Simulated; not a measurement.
## Ge(100) slab, H on both faces (90 atoms): a reference run and its variants

The cell holds 90 atoms: 54 Ge and 36 H. Cell: a = 12.002 Å, b = 12.002 Å, c = 20.839 Å, α = 90.0°, β = 90.0°, γ = 90.0°. It derives from Ge (diamond-structure). Diamond-structure Ge (a = 5.658 Å), (100) slab of 6 atomic planes, 3 x 3 surface cells, H on the broken bonds of both faces, 12 Å of vacuum; displaced by a Gaussian of 0.02 Å. Regions: slab, 54 atoms (54 Ge); hydrogen, 36 atoms (36 H). Vacuum lies along c.

Geometry: as in the input.

Reference run: Kohn-Sham DFT, PBE, PAW (set soft_2), plane waves, cutoff 420 eV, Γ point, fixed occupations.

- r.m.s. force component: 0.4008 eV/Å
- gap (highest filled to lowest empty level): 1.222 eV
- SCF cycles: 10
- time: 3.7 min on 8 threads of Arm Neoverse V2, shared host

Q: Estimate how much each variant changes the results, and its time and memory.
- functional r2SCAN (500 eV)
- dispersion D3(BJ)
- isolated slab (cell lengthened by the program)
- k-mesh 2×2×1
- spin polarised
- own harder PAW set (820 eV)

Each row is set against the plane-wave reference (Kohn-Sham DFT, PBE, PAW (set soft_2), plane waves; r.m.s. force component 0.401 eV/Å). Energies are set beside the reference only for runs with its functional, potentials and electron count. Times are for 8 threads of Arm Neoverse V2, shared host. The reference's time includes Bader charges, ELF and grids, which some other runs skip.

```tsv
run	Δ force, r.m.s. (meV/Å)	share of r.m.s. force (%)	Δ energy (meV/atom)	Δ gap (eV)	cycles	time	host memory (GiB)
reference	-	-	-	-	10	3.7 min	3.9
functional r2SCAN (500 eV)	103	25.7	-	0.372	10	67 s	8.2
dispersion D3(BJ)	24.1	6.01	-	0	10	31 s	3.9
isolated slab (cell lengthened by the program)	0.32	0.08	3.0e-4	-1.0e-4	11	75 s	7.2
k-mesh 2×2×1	48.4	12.1	-69.3	0.0149	10	2.9 min	13
spin polarised §	0.009	0.0022	0	0	12	37 s	4.5
own harder PAW set (820 eV)	5.91	1.48	-	0.0059	13	1.8 min	9.7
```

§ No starting moments were typed, so this run doesn't test for magnetism.

Among the changes of functional, dispersion, potentials or spin set against this reference that can be judged, functional r2SCAN (500 eV) moves the forces most, by 103 meV/Å r.m.s. (26 %). Left aside here: spin polarised (0.009 meV/Å). The setting k-mesh 2×2×1 changes forces by 48 meV/Å r.m.s. The tighter setting k-mesh 2×2×1 moves forces by 12 %, so the reference isn't converged in that respect. 

[Logs are printed without paths, hosts, clocks, repeated set-up lines and the standing remarks that a program may print on its own settings, such as how far it seeks lower states.]

[Hosts, paths, dates, database ids (printed as entryN), source tags and the programs' standing remarks are cut or masked in the printed files.]
